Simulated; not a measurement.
# Calculated records

**Ag-Zn-Zn-Ag stack of (100) layers: phonon-mediated transition temperature**

The cell holds 4 atoms: 2 Ag and 2 Zn. Its edges and angles: a = 2.766 Å, b = 2.766 Å, c = 35.577 Å, α = 90.0°, β = 90.0°, γ = 90.0°. Vacuum lies along c.

- method: DFT PBEsol, scalar-relativistic, plane waves, PAW; PAW set soft_1
- program: unnamed code
- settings of one run: cutoff 420 eV, 9×9×1 k-mesh, Methfessel-Paxton occupations, smearing width 0.2 eV, 16×16×1 scattering mesh, 3×3×1 q-mesh, PAW set soft 1
- cost: 8 runs, 34 min in all on 4 threads of Arm Neoverse V2, shared host (the runs of this entry)
- notes: Values taken over the cell’s volume include its vacuum. The program’s warnings: symmetry narrowed by fft grid. The resistivity is not converged: the component that moves most changes by 12 % between the two finest meshes at 300 K. The structure is a hand-built model. By the run’s own test λ is not converged in the fine mesh: it moves by 7 % between the two finest, and by up to 12 % in the other runs. The run’s transport test calls it not converged in the mesh; ρ(300 K) moves by 12 % in the component that moves most. In 3 of the runs shown, the last among them, the self-energy step met imaginary modes and the program fell back to plain Fourier phonons, a sign of a lattice near an instability that the q mesh may not hold. μ* is a typed number, phonons are harmonic, and spin fluctuations are left out; at μ* = 0.13 McMillan’s formula turns 1 % in λ into about 16 % in Tc.
- meshes: q 3×3×1, k 9×9×1, scattering 16×16×1
- coupling constant λ: 0.294
- log mean phonon energy ħω_log: 10.4 meV
- Allen–Dynes Tc at μ* = 0.1: 0.0481 K
- Allen–Dynes Tc at μ* = 0.13: 0.00692 K
- anisotropic Eliashberg Tc at μ* = 0.1: 0.101 K

In the last run (PBEsol, q 3×3×1, k 9×9×1, scattering 16×16×1), with λ = 0.29 and ħω_log = 10.4 meV, Tc at μ* = 0.13 is 0.0069 K by McMillan's formula and 0.0069 K by Allen and Dynes's. In that run Allen and Dynes's formula gives no transition above 0.05 K at μ* = 0.10 or more.

[Hosts, paths, dates, database ids (printed as entryN), source tags and the programs' standing remarks are cut or masked in the printed files.]
